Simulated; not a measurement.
```
Work function of Ca(111): what the settings cost and change
1.0
     3.94566    0.00000    0.00000
     1.97283    3.41704    0.00000
     0.00000    0.00000   37.32969
Ca
7
Direct
  0.00000 0.00000 0.24109
  0.33333 0.33333 0.32740
  0.66667 0.66667 0.41370
  0.00000 0.00000 0.50000
  0.33333 0.33333 0.58630
  0.66667 0.66667 0.67260
  0.00000 0.00000 0.75891
# method: plane-wave DFT, PBE, built-in PAW (and 7 further levels or steps)
# program: unnamed code
# settings of one run: metal Ca, face 111, setting PBE, built-in PAW (420 eV)
# cost: 10 runs, 28 min in all on 2 threads of Arm Neoverse N1, shared host (the runs of this entry)
# notes: The program’s warnings: xc potential rough in thin density. The ladder’s slabs use the tabulated experimental lattice constant (two decimals; a low-temperature value for the alkali metals).
# work function, PBE, built-in PAW (420 eV): 2.995 eV
# work function, LDA, built-in PAW (420 eV): 3.091 eV
# work function, RPBE, built-in PAW (420 eV): 2.935 eV
# work function, r2SCAN, built-in PAW (500 eV): 3.069 eV
# work function, PBE, all layers relaxed: 2.951 eV
```

[Logs are printed without paths, hosts, clocks, repeated set-up lines and the standing remarks that a program may print on its own settings, such as how far it seeks lower states.]

[Hosts, paths, dates, database ids (printed as entryN), source tags and the programs' standing remarks are cut or masked in the printed files.]

[Maps of the electrostatic potential energy from the program leave out the sawtooth potential of an applied field or a dipole correction, so their vacuum need not be flat; planar profiles and work functions include it.]
